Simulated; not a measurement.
# RbCl (001) on TaC(001): work function and capacitance, part 2 of 5

Wanted: Δφ, ε and EOT of RbCl (001) on TaC(001).

Plane-wave DFT, PBEsol-D3(BJ), built-in PAW.

So far, work function, upper face (eV): step 2 (the bare metal) 3.83.

### 3. Film on the metal, relaxed, 18 atoms, units 1

System of this step: 1 unit of RbCl (001) on TaC(001). The cell holds 18 atoms: 8 Ta, 8 C, 1 Rb and 1 Cl. Cell: a = 4.653 Å, b = 4.653 Å, c = 27.323 Å, α = 90.0°, β = 90.0°, γ = 90.0°. Regions: metal, 16 atoms (8 Ta and 8 C); film, 2 atoms (1 Rb and 1 Cl). Vacuum lies along c.

The structure is relaxed first, because levels and dipoles at a surface follow the positions of the outer atoms.

The input, input.yaml:

```yaml
crystal:
  lattice:
    - [4.65276262, 0.0, 0.0]
    - [0.0, 4.65276262, 0.0]
    - [0.0, 0.0, 27.323333961]
  atoms:
    - { symbol: Ta, position: [0.0, 0.5, 0.3293887932] }
    - { symbol: Ta, position: [0.5, 0.0, 0.3293887932] }
    - { symbol: C, position: [0.0, 0.0, 0.3293887932] }
    - { symbol: C, position: [0.5, 0.5, 0.3293887932] }
    - { symbol: Ta, position: [0.0, 0.0, 0.4082875832] }
    - { symbol: Ta, position: [0.5, 0.5, 0.4082875832] }
    - { symbol: C, position: [0.0, 0.5, 0.4082875832] }
    - { symbol: C, position: [0.5, 0.0, 0.4082875832] }
    - { symbol: Ta, position: [0.0, 0.5, 0.4871863731] }
    - { symbol: Ta, position: [0.5, 0.0, 0.4871863731] }
    - { symbol: C, position: [0.0, 0.0, 0.4871863731] }
    - { symbol: C, position: [0.5, 0.5, 0.4871863731] }
    - { symbol: Ta, position: [0.0, 0.0, 0.5660851631] }
    - { symbol: Ta, position: [0.5, 0.5, 0.5660851631] }
    - { symbol: C, position: [0.0, 0.5, 0.5660851631] }
    - { symbol: C, position: [0.5, 0.0, 0.5660851631] }
    - { symbol: Rb, position: [0.5, 0.5, 0.6706112068] }
    - { symbol: Cl, position: [0.0, 0.0, 0.6706112068] }
kpoints:
  mp_grid: { grid: [8, 8, 1] }
hamiltonian:
  xc: pbesol
  dispersion: d3bj
scf:
  occupations: { method: fermi_dirac, width: 0.1 }
  convergence: { dr2_threshold: 1.0e-09 }
efield:
  axis: 3
  dipole_correction: true
  ramp_position: 0.97
  ramp_width: 0.06
relax:
  f_tol: 0.01
  max_steps: 90
  constraints: [{ sites: [0, 1, 2, 3, 4, 5, 6, 7] }]
output:
  write_potential: true
  write_density: true
  volumetric_format: npy
```

The run is started by

```
$ dft run input.yaml --threads 4 --pin off --max-ram 12288MiB --backend cpu --events-out ev --progress --plain --runs-dir out
```

Numbers of over 12 decimals in the logs are rounded to 6 here.

The log of the run:

```text
[...]
Crystal: 18 atoms, lattice volume = 591.501 Å³
Basis set: ecut = 420 eV, 11531 PW (Γ), exchange–correlation on 64×64×384 points (8 copies of the dense FFT grid, shifted against one another)
Bands: 94, of which v1, the nominal top of the filled ones, is band 76 counted from 1 (75 counted from 0)
Symmetry: 8 space group operations
[...]
k-points: 15 of 64
[...]
SCF iter   1: F=—  HF=-84715.188199 eV  |F-HF|=—  |Δ(HF+E_count)|=         —  Δρ=7.21e-3  dr2=4.74e-1  ethr=1.77e-3  p=0.212 e·Å  D=6.48e-2 V/Å  ΔV_dip=-1.77 eV  dr2_dipole=1.50e-2  V_vac-E_F(+/−)=1.88/3.65 eV  ⟨swp⟩=10.2  Hψ=7125  notcnv=0  defer=3
[...]
SCF iter  10: F=-84715.099833 eV  HF=-84715.099833 eV  |F-HF|=0.00e0  |Δ(HF+E_count)|=   4.18e-9  Δρ=1.49e-7  dr2=3.13e-10  ethr=1.00e-12  p=0.195 e·Å  D=5.96e-2 V/Å  ΔV_dip=-1.63 eV  dr2_dipole=5.27e-13  V_vac-E_F(+/−)=1.90/3.53 eV  ⟨swp⟩=10.1  Hψ=9855  notcnv=0
SCF 1 converged in 10 iterations: F = -84715.099833 eV  dr2 = 3.13e-10
[...]
relax step   1: F+E_penalty+E_count = -84715.09983307 eV  Δ(F+E_penalty+E_count) = +0.000e0 eV  max|allowed force component| = 4.593e0 eV/Å  Δτ_max = 0.0000 Å  (10 SCF iters, accepted)
[...]
SCF iter   9: F=-84715.599969 eV  HF=-84715.599969 eV  |F-HF|=3.49e-10  |Δ(HF+E_count)|=   1.25e-8  Δρ=2.35e-7  dr2=9.25e-10  ethr=1.00e-12  p=0.169 e·Å  D=5.16e-2 V/Å  ΔV_dip=-1.41 eV  dr2_dipole=6.17e-11  V_vac-E_F(+/−)=2.09/3.50 eV  ⟨swp⟩=10.4  Hψ=10134  notcnv=0
SCF 2 converged in 9 iterations: F = -84715.599969 eV  dr2 = 9.25e-10
[...]
relax step   2: F+E_penalty+E_count = -84715.59996883 eV  Δ(F+E_penalty+E_count) = -5.001e-1 eV  max|allowed force component| = 1.372e0 eV/Å  Δτ_max = 0.1990 Å  (9 SCF iters, accepted)
SCF iter   1: F=—  HF=-84715.706686 eV  |F-HF|=—  |Δ(HF+E_count)|=         —  Δρ=2.17e-3  dr2=2.10e-1  ethr=2.05e-3  p=0.169 e·Å  D=5.16e-2 V/Å  ΔV_dip=-1.41 eV  dr2_dipole=9.92e-2  V_vac-E_F(+/−)=2.07/3.48 eV  ⟨swp⟩=4.1  Hψ=2569  notcnv=0
[...]
SCF iter   9: F=-84715.697386 eV  HF=-84715.697386 eV  |F-HF|=1.31e-10  |Δ(HF+E_count)|=  6.84e-10  Δρ=1.50e-7  dr2=2.03e-10  ethr=1.00e-12  p=0.221 e·Å  D=6.76e-2 V/Å  ΔV_dip=-1.85 eV  dr2_dipole=1.99e-11  V_vac-E_F(+/−)=1.64/3.49 eV  ⟨swp⟩=10.5  Hψ=10004  notcnv=0
SCF 3 converged in 9 iterations: F = -84715.697386 eV  dr2 = 2.03e-10
relax step   3: F+E_penalty+E_count = -84715.69738569 eV  Δ(F+E_penalty+E_count) = -9.742e-2 eV  max|allowed force component| = 3.537e-1 eV/Å  Δτ_max = 0.1109 Å  (9 SCF iters, accepted)
[...]
relax step   4: F+E_penalty+E_count = -84715.70764734 eV  Δ(F+E_penalty+E_count) = -1.026e-2 eV  max|allowed force component| = 8.025e-2 eV/Å  Δτ_max = 0.0537 Å  (8 SCF iters, accepted)
[...]
relax step   5: F+E_penalty+E_count = -84715.70824170 eV  Δ(F+E_penalty+E_count) = -5.944e-4 eV  max|allowed force component| = 1.701e-2 eV/Å  Δτ_max = 0.0100 Å  (7 SCF iters, accepted)
SCF iter   1: F=—  HF=-84715.707612 eV  |F-HF|=—  |Δ(HF+E_count)|=         —  Δρ=1.10e-4  dr2=2.92e-4  ethr=4.51e-6  p=0.229 e·Å  D=7.00e-2 V/Å  ΔV_dip=-1.91 eV  dr2_dipole=4.26e-6  V_vac-E_F(+/−)=1.57/3.48 eV  ⟨swp⟩=2.1  Hψ=2283  notcnv=0
[...]
SCF iter   6: F=-84715.708346 eV  HF=-84715.708346 eV  |F-HF|=2.76e-10  |Δ(HF+E_count)|=   2.62e-9  Δρ=2.77e-7  dr2=4.76e-10  ethr=1.00e-12  p=0.227 e·Å  D=6.94e-2 V/Å  ΔV_dip=-1.90 eV  dr2_dipole=9.70e-12  V_vac-E_F(+/−)=1.58/3.48 eV  ⟨swp⟩=8.9  Hψ=11029  notcnv=0
SCF 6 converged in 6 iterations: F = -84715.708346 eV  dr2 = 4.76e-10
relax step   6: F+E_penalty+E_count = -84715.70834610 eV  Δ(F+E_penalty+E_count) = -1.044e-4 eV  max|allowed force component| = 9.218e-3 eV/Å  Δτ_max = 0.0084 Å  (6 SCF iters, accepted)
NSCF: frozen V_eff on 15 k-points
[...]
SCF converged after 6 iterations
Free energy (F): -84715.708346 eV
[...]
Internal energy: -84715.472054 eV  (E = F + TS)
E sigma→0 (E₀):  -84715.590200 eV
Entropy (-TS):   -0.236292 eV (-13.127 meV/atom)
Fermi energy:    5.046391 eV
Dipole field:    D = 0.069406 V/Å  (p = 0.226876 e·Å, saw-weighted, corrected)
Work function:   Φ+ = 1.5821 eV   Φ− = 3.4785 eV
[...]
--- Forces (eV/Å), atoms counted from 1 ---
  atom   1  Ta     0.00000000     0.00000000     2.85607493
  atom   2  Ta    -0.00000000     0.00000000     2.85607493
  atom   3  C      0.00000000     0.00000000    -1.68452709
  atom   4  C      0.00000000     0.00000000    -1.53921442
  atom   5  Ta     0.00000000     0.00000000     0.90236908
  atom   6  Ta     0.00000000     0.00000000     0.64515051
  atom   7  C     -0.00000000     0.00000000    -2.02196611
  atom   8  C     -0.00000000     0.00000000    -2.02196611
  atom   9  Ta    -0.00000000     0.00000000     0.00641092
  atom  10  Ta     0.00000000     0.00000000     0.00641092
  atom  11  C     -0.00000000     0.00000000     0.00329578
  atom  12  C     -0.00000000     0.00000000     0.00304874
  atom  13  Ta     0.00000000     0.00000000    -0.00921789
  atom  14  Ta    -0.00000000     0.00000000    -0.00113318
  atom  15  C      0.00000000     0.00000000    -0.00141210
  atom  16  C     -0.00000000     0.00000000    -0.00141210
  atom  17  Rb     0.00000000     0.00000000     0.00151165
  atom  18  Cl     0.00000000     0.00000000     0.00049298
  max |Σ_I F_I| component: 8.57e-6 eV/Å
--- Band table (eV; the first three rows and the last of 15) ---
  k-point 0: bands = [... 72 lower, 3.1651, 3.4532, 3.5437, 4.0346, 4.3758, 4.3758, 5.1964, 5.1964, ... 14 higher]
  k-point 1: bands = [... 72 lower, 3.3016, 3.3970, 3.6615, 3.7950, 3.8320, 4.8506, 4.9426, 5.2617, ... 14 higher]
  k-point 2: bands = [... 72 lower, 3.0716, 3.6748, 4.0743, 4.2459, 4.3993, 5.1470, 5.3608, 5.4436, ... 14 higher]
  k-point 14: bands = [... 72 lower, 5.3783, 5.8075, 5.8075, 6.2178, 6.2433, 6.2596, 6.2596, 6.5660, ... 14 higher]
--- Relaxed structure (6 steps of the walk, 6 accepted, 0 SCFs on fresh bases) ---
  F+E_penalty+E_count = -84715.70834610 eV   max|allowed force component| = 9.218e-3 eV/Å
  atoms:
    - { symbol: Ta, position: [0.0, 0.5, 0.3293887932] }
    - { symbol: Ta, position: [0.5, 0.0, 0.3293887932] }
    - { symbol: C, position: [0.0, 0.0, 0.3293887932] }
    - { symbol: C, position: [0.5, 0.5, 0.3293887932] }
    - { symbol: Ta, position: [0.0, 0.0, 0.408288] }
    - { symbol: Ta, position: [0.5, 0.5, 0.408288] }
    - { symbol: C, position: [0.0, 0.5, 0.408288] }
    - { symbol: C, position: [0.5, 0.0, 0.408288] }
    - { symbol: Ta, position: [0, 0.5, 0.486247] }
    - { symbol: Ta, position: [0.5, 0.0, 0.486247] }
    - { symbol: C, position: [0, 0.0, 0.489013] }
    - { symbol: C, position: [0.5, 0.5, 0.487862] }
    - { symbol: Ta, position: [0, 0.0, 0.564936] }
    - { symbol: Ta, position: [0.5, 0.5, 0.560811] }
    - { symbol: C, position: [0, 0.5, 0.568379] }
    - { symbol: C, position: [0.5, 0.0, 0.568379] }
    - { symbol: Rb, position: [0.5, 0.5, 0.677939] }
    - { symbol: Cl, position: [0, 0.0, 0.668512] }
```

It took 2.3 min on 4 threads of Arm Neoverse V1, shared host; peak memory 1.7 GiB.

Relaxation path:

```csv
step,energy less that of the first step (eV),largest force component (eV/Å)
1,0.0000,4.5931
2,-0.5001,1.3719
3,-0.5976,0.3537
4,-0.6078,0.0802
5,-0.6084,0.0170
6,-0.6085,0.0092
```

Forces are held to the 8 operations that the run works with; a distortion that breaks them can't arise in this run.

The atoms that moved most (Å):

```csv
atom,dx,dy,dz,length
Rb17,0.000,0.000,0.200,0.200
Ta14,0.000,0.000,-0.144,0.144
C16,0.000,0.000,0.063,0.063
C15,0.000,0.000,0.063,0.063
Cl18,0.000,0.000,-0.057,0.057
C11,0.000,0.000,0.050,0.050
Ta13,0.000,0.000,-0.031,0.031
Ta9,0.000,0.000,-0.026,0.026
```

This step gave:

* energy at zero smearing: -84715.5902 eV
* work function, upper face: 1.582 eV
* work function, lower face: 3.478 eV
* dipole along the normal: 0.2269 e·Å
* step between the vacuum levels: -1.896 eV

Running mean over 2.156 and then 3.29 Å of the planar mean; the ramp of the sawtooth is left out. The electron's electrostatic potential energy less the Fermi level by z:

```csv
z (Å),electron's electrostatic potential energy less the Fermi level (eV)
4,3.47
5,3.43
6,2.87
7,-0.122
8,-4.54
9,-8.84
10,-11.3
11,-11.7
12,-11.8
13,-11.8
14,-11.7
15,-10.4
16,-7.48
17,-5.56
18,-4.02
19,-3.02
20,-1.21
21,0.858
22,1.53
23,1.58
24,1.58
```

The relaxation took 6 steps and lowered the energy by 0.61 eV; the largest force on the free atoms ends at 0.0092 eV/Å.

The work function is now 1.58 eV, -2.25 eV from the bare metal.

### 4. Single point, 18 atoms, units 1, field 0.1 V/Å

A sawtooth potential applies the field, turning back in the middle of the vacuum. With the dipole correction the typed value is the field outside the slab. The induced dipole is small, so the SCF threshold is tight.

The input, input.yaml:

```yaml
crystal:
  lattice:
    - [4.65276262, 0.0, 0.0]
    - [0.0, 4.65276262, 0.0]
    - [0.0, 0.0, 27.323333961]
  atoms:
    - { symbol: Ta, position: [0.0, 0.5, 0.3293887932] }
    - { symbol: Ta, position: [0.5, 0.0, 0.3293887932] }
    - { symbol: C, position: [0.0, 0.0, 0.3293887932] }
    - { symbol: C, position: [0.5, 0.5, 0.3293887932] }
    - { symbol: Ta, position: [0.0, 0.0, 0.4082875832] }
    - { symbol: Ta, position: [0.5, 0.5, 0.4082875832] }
    - { symbol: C, position: [0.0, 0.5, 0.4082875832] }
    - { symbol: C, position: [0.5, 0.0, 0.4082875832] }
    - { symbol: Ta, position: [0.0, 0.5, 0.4862471686] }
    - { symbol: Ta, position: [0.5, 0.0, 0.4862471686] }
    - { symbol: C, position: [0.0, 0.0, 0.4890130439] }
    - { symbol: C, position: [0.5, 0.5, 0.4878618885] }
    - { symbol: Ta, position: [0.0, 0.0, 0.5649363841] }
    - { symbol: Ta, position: [0.5, 0.5, 0.5608105648] }
    - { symbol: C, position: [0.0, 0.5, 0.5683793501] }
    - { symbol: C, position: [0.5, 0.0, 0.5683793501] }
    - { symbol: Rb, position: [0.5, 0.5, 0.6779393761] }
    - { symbol: Cl, position: [0.0, 0.0, 0.6685121867] }
kpoints:
  mp_grid: { grid: [8, 8, 1] }
hamiltonian:
  xc: pbesol
  dispersion: d3bj
scf:
  occupations: { method: fermi_dirac, width: 0.1 }
  convergence: { dr2_threshold: 1.0e-10 }
efield:
  axis: 3
  dipole_correction: true
  ramp_position: 0.97
  ramp_width: 0.06
  amplitude: 0.1
output:
  write_potential: true
  write_density: true
  volumetric_format: npy
```

The log of the run:

```text
[...]
Crystal: 18 atoms, lattice volume = 591.501 Å³
Basis set: ecut = 420 eV, 11531 PW (Γ)
Bands: 94, of which v1, the nominal top of the filled ones, is band 76 counted from 1 (75 counted from 0)
Symmetry: 8 space group operations
[...]
k-points: 15 of 64
[...]
SCF iter   1: F=—  HF=-84733.280165 eV  |F-HF|=—  |Δ(HF+E_count)|=         —  Δρ=8.33e-2  dr2=7.94e1  ethr=3.10e-3  p=0.152 e·Å  D=4.66e-2 V/Å  ΔV_dip=-1.27 eV  dr2_dipole=7.97e-1  V_vac-E_F(+/−)=7.55/6.32 eV  ⟨swp⟩=8.4  Hψ=7083  notcnv=0  defer=9
[...]
SCF iter  15: F=-84715.738243 eV  HF=-84715.738243 eV  |F-HF|=1.60e-10  |Δ(HF+E_count)|=   1.06e-9  Δρ=6.73e-8  dr2=9.24e-11  ethr=1.00e-12  p=0.372 e·Å  D=1.14e-1 V/Å  ΔV_dip=-3.11 eV  dr2_dipole=4.99e-11  V_vac-E_F(+/−)=2.24/2.85 eV  ⟨swp⟩=21.1  Hψ=7558  notcnv=0
SCF 1 converged in 15 iterations: F = -84715.738243 eV  dr2 = 9.24e-11
[...]
SCF converged after 15 iterations
Free energy (F): -84715.738243 eV
[...]
Internal energy: -84715.501922 eV  (E = F + TS)
E sigma→0 (E₀):  -84715.620083 eV
Entropy (-TS):   -0.236321 eV (-13.129 meV/atom)
Fermi energy:    5.017139 eV
Dipole field:    D = 0.113872 V/Å  (p = 0.372231 e·Å, saw-weighted, corrected)
Work function:   not extracted (applied field tilts the vacuum); planar V_es + V_field profile in the machine report
[...]
--- Band table (eV; the first three rows and the last of 15) ---
  k-point 0: bands = [... 72 lower, 3.1359, 3.4224, 3.5175, 4.0056, 4.3472, 4.3472, 5.1670, 5.1670, ... 14 higher]
  k-point 1: bands = [... 72 lower, 3.2732, 3.3682, 3.6326, 3.7660, 3.8035, 4.8227, 4.9142, 5.2320, ... 14 higher]
  k-point 2: bands = [... 72 lower, 3.0423, 3.6461, 4.0454, 4.2167, 4.3703, 5.1155, 5.3319, 5.4175, ... 14 higher]
  k-point 14: bands = [... 72 lower, 5.3581, 5.7646, 5.7646, 6.1894, 6.2149, 6.2309, 6.2309, 6.5438, ... 14 higher]
```

It took 68 s on 4 threads; peak memory 1.9 GiB; 4.5 min of CPU time.

Numbers from this step:

```yaml
energy_at_zero_smearing: -84715.6201 eV
dipole_along_the_normal: 0.3722 e·Å
```

The dipole is 0.372 e·Å.

### 5. Single point, 18 atoms, units 1, field -0.1 V/Å

Changes to input.yaml since step 4:

```diff
@@ -37,3 +37,3 @@
   ramp_width: 0.06
-  amplitude: 0.1
+  amplitude: -0.1
 output:
```

The log of the run:

```text
[...]
Crystal: 18 atoms, lattice volume = 591.501 Å³
Basis set: ecut = 420 eV, 11531 PW (Γ)
Bands: 94, of which v1, the nominal top of the filled ones, is band 76 counted from 1 (75 counted from 0)
Symmetry: 8 space group operations
[...]
k-points: 15 of 64
[...]
SCF iter   1: F=—  HF=-84733.311222 eV  |F-HF|=—  |Δ(HF+E_count)|=         —  Δρ=8.34e-2  dr2=7.94e1  ethr=3.10e-3  p=-0.152 e·Å  D=-4.65e-2 V/Å  ΔV_dip=1.27 eV  dr2_dipole=6.48e-1  V_vac-E_F(+/−)=6.33/7.58 eV  ⟨swp⟩=8.5  Hψ=7071  notcnv=0  defer=10
[...]
SCF iter  16: F=-84715.693046 eV  HF=-84715.693046 eV  |F-HF|=1.31e-10  |Δ(HF+E_count)|=   1.09e-9  Δρ=7.34e-8  dr2=7.01e-11  ethr=1.00e-12  p=0.077 e·Å  D=2.34e-2 V/Å  ΔV_dip=-0.64 eV  dr2_dipole=6.44e-12  V_vac-E_F(+/−)=0.91/4.06 eV  ⟨swp⟩=17.0  Hψ=8702  notcnv=0
SCF 1 converged in 16 iterations: F = -84715.693046 eV  dr2 = 7.01e-11
[...]
SCF converged after 16 iterations
Free energy (F): -84715.693046 eV
[...]
Internal energy: -84715.456303 eV  (E = F + TS)
E sigma→0 (E₀):  -84715.574674 eV
Entropy (-TS):   -0.236743 eV (-13.152 meV/atom)
Fermi energy:    5.061190 eV
Dipole field:    D = 0.023407 V/Å  (p = 0.076513 e·Å, saw-weighted, corrected)
Work function:   not extracted (applied field tilts the vacuum); planar V_es + V_field profile in the machine report
[...]
--- Band table (eV; the first three rows and the last of 15) ---
  k-point 0: bands = [... 72 lower, 3.1802, 3.4701, 3.5567, 4.0494, 4.3905, 4.3905, 5.2117, 5.2117, ... 14 higher]
  k-point 1: bands = [... 72 lower, 3.3163, 3.4120, 3.6763, 3.8099, 3.8468, 4.8638, 4.9572, 5.2773, ... 14 higher]
  k-point 2: bands = [... 72 lower, 3.0871, 3.6893, 4.0891, 4.2608, 4.4144, 5.1628, 5.3758, 5.4526, ... 14 higher]
  k-point 14: bands = [... 72 lower, 5.3863, 5.8365, 5.8365, 6.2321, 6.2576, 6.2742, 6.2742, 6.5753, ... 14 higher]
```

Wall time 74 s (4 threads); peak memory 1.9 GiB; 4.9 min of CPU time.

This step gave:

| Item | Value |
| --- | --- |
| energy at zero smearing | -84715.5747 eV |
| dipole along the normal | 0.07651 e·Å |

The dipole is 0.0765 e·Å.

(Continued in part 3 of 5.)

[Logs are printed without paths, hosts, clocks, repeated set-up lines and the standing remarks that a program may print on its own settings, such as how far it seeks lower states.]

[Hosts, paths, dates, database ids (printed as entryN), source tags and the programs' standing remarks are cut or masked in the printed files.]

[Maps of the electrostatic potential energy from the program leave out the sawtooth potential of an applied field or a dipole correction, so their vacuum need not be flat; planar profiles and work functions include it.]
